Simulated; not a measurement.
## TePtS monolayer, Janus: optical mode 1 E to A'' single part against strain, fitted and tested on a withheld row

System: TePtS monolayer, Janus, 1 Pt, 1 S and 1 Te in the cell. From the study “TePtS monolayer, Janus under uniaxial strain along a, the zigzag direction, with the width clamped”.

Method: DFT PBE, scalar-relativistic, plane waves, PAW; PAW set soft_1. Settings shared by all rows: cutoff 420 eV. The width is clamped, so the contraction across the strain that a free sheet shows is left out. These are harmonic frequencies at zero temperature: anharmonic shifts, linewidths and thermal expansion are left out. Spin-orbit coupling is left out, which can matter for the heavy elements here. The starting cell was built on a prototype and not taken from a measurement. Only the zone centre was solved, so an instability at another wavevector cannot show here. In a sheet the LO-TO splitting vanishes at the zone centre, so no such term is missing here.

Optical modes are counted from below at rest and tracked from member to member by their patterns, and modes that stay within 0.3 cm⁻¹ of each other stand once; the cell is clamped and the atoms are relaxed.

Computed values, one withheld:

| strain (%) | optical mode 1 E to A'' single part (cm⁻¹) |
| --- | --- |
| -3 | 167.59 |
| -2 | 167.72 |
| -1 | 167.59 |
| 0 | 167.24 |
| 1 | ? |
| 2 | 165.86 |
| 3 | 164.89 |
| 4 | 163.75 |
| 5 | 162.48 |

Q: What optical mode 1 E to A'' single part should the row at strain = 1 % hold? Fit a suitable law to the other rows.

**Law.** A mode that keeps its pattern shifts smoothly with strain, linearly at first; a cubic holds the slope and its change. In symbols, ω = c0 + c1 x + c2 x² + c3 x³, x in %, with optical mode 1 E to A'' single part in cm⁻¹.

**Fit.** Least squares on 8 rows gives c0 = 167.232, c1 = -0.47831, c2 = -0.11041 and c3 = 0.0031734.

| strain (%) | computed | fit | computed − fit |
| --- | --- | --- | --- |
| -3 | 167.59 | 167.588 | 0.002 |
| -2 | 167.72 | 167.722 | -0.002 |
| -1 | 167.59 | 167.597 | -0.007 |
| 0 | 167.24 | 167.232 | 0.008 |
| 2 | 165.86 | 165.859 | 0.001 |
| 3 | 164.89 | 164.889 | 0.001 |
| 4 | 163.75 | 163.755 | -0.005 |
| 5 | 162.48 | 162.477 | 0.003 |

At zero strain the mode shifts by -0.478 cm⁻¹, or -0.286 %, for each percent of strain.

**Prediction.** At strain = 1 % the law predicts 166.646 cm⁻¹. The computed value is 166.65 cm⁻¹, within one unit of its last digit of the prediction. The row lies between fitted rows, so this is an interpolation. The miss is of the size of the rounding of the printed values.

Measured cost of this study's runs, whether or not they are used above (PBE, TePtS, 3 atoms, cutoff 420 eV), all on 4 threads of Arm Neoverse V1, shared host:

| run | k-mesh | runs | wall time |
| --- | --- | --- | --- |
| cell relaxation | 6×6×1 | 1 | 14 s |
| cell relaxation | 9×9×1 | 2 | 14 to 20 s each |
| DFPT phonons | 9×9×1 | 9 | 58 to 90 s each |
| relaxation of atoms | 9×9×1 | 8 | 34 to 40 s each |

[Hosts, paths, dates, database ids (printed as entryN), source tags and the programs' standing remarks are cut or masked in the printed files.]
